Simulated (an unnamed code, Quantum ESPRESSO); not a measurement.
# Calculated records

## Complex bands of AlN, zinc blende type, lattice constant set to 4.312 Å

Symmetry: F-43m, No. 216, cubic system. The conventional cell has a = 4.312 Å, b = 4.312 Å, c = 4.312 Å, α = 90.00°, β = 90.00°, γ = 90.00°. Al has 4 N at 1.87 Å nearest. N has 4 Al at 1.87 Å nearest. Farther neighbours and most contacts between anions are not listed.

```xyz
4
Lattice="3.0490 0.0000 0.0000 0.0000 3.0490 0.0000 0.0000 0.0000 4.3120" Properties=species:S:1:pos:R:3 pbc="T T T"
Al    0.0000    0.0000    0.0000
N     1.5245    0.0000    1.0780
Al    1.5245    1.5245    2.1560
N     0.0000    1.5245    3.2340
```

```yaml
method: plane-wave DFT, LDA, GBRV ultrasoft pseudopotentials (and 2 further levels or steps)
program: Quantum ESPRESSO 7.5 and the unnamed code
settings_of_one_run: cutoff 40 Ry, fixed occupations, nbnd 12, SCF threshold 1.00e-9 Ry, gbrv-lda-1.5 potentials, 8×8×6 k-mesh
notes: The structure was built from a prototype and need not be the compound’s stable phase. A semilocal gap is too small, often by a third to a half and by more in narrow-gap crystals, so real barriers decay faster.
gap_on_the_scf_mesh: 3.23 eV
smallest_kappa_at_mid_gap_among_the_four_k_points_at_the_zone_centre: 0.294 Å⁻¹
peak_of_the_smallest_kappa_in_the_stop_band_at_the_zone_centre: 0.304 Å⁻¹
peak_of_the_smallest_kappa_in_the_stop_band_at_1_over_2_1_over_2: 0.363 Å⁻¹
energy_of_the_peak_at_the_zone_centre_over_the_highest_filled_level: 2.08 eV
peak_at_the_zone_centre_by_dft: 0.306 Å⁻¹
```

With a gap of 3.23 eV on the mesh, the smallest κ at mid-gap among the four k points, at the zone centre is 0.294 Å⁻¹ (LDA, GBRV ultrasoft). For a barrier with the Fermi level at mid-gap the slowest state found, at the zone centre, loses a factor of ten in probability every 3.9 Å or so.

Wall times in the study that this comes from, which may hold more runs than are used here (LDA, AlN, 4 atoms), on shared hosts:

| program | run | k-mesh | cutoff | hardware | wall time |
| --- | --- | --- | --- | --- | --- |
| unnamed code | SCF and transmission | 8×8×6 | 420 eV | 2 threads of Arm Neoverse V1 | 5.5 s |

Each time is that of one step. Some steps read the files of earlier runs, which need not all be listed here.

[Logs are printed without paths, hosts, clocks, repeated set-up lines and the standing remarks that a program may print on its own settings, such as how far it seeks lower states.]

[Hosts, paths, dates, database ids (printed as entryN), source tags and the programs' standing remarks are cut or masked in the printed files.]

[Maps of the electrostatic potential energy from the unnamed code leave out the sawtooth potential of an applied field or a dipole correction, so their vacuum need not be flat; planar profiles and work functions include it.]
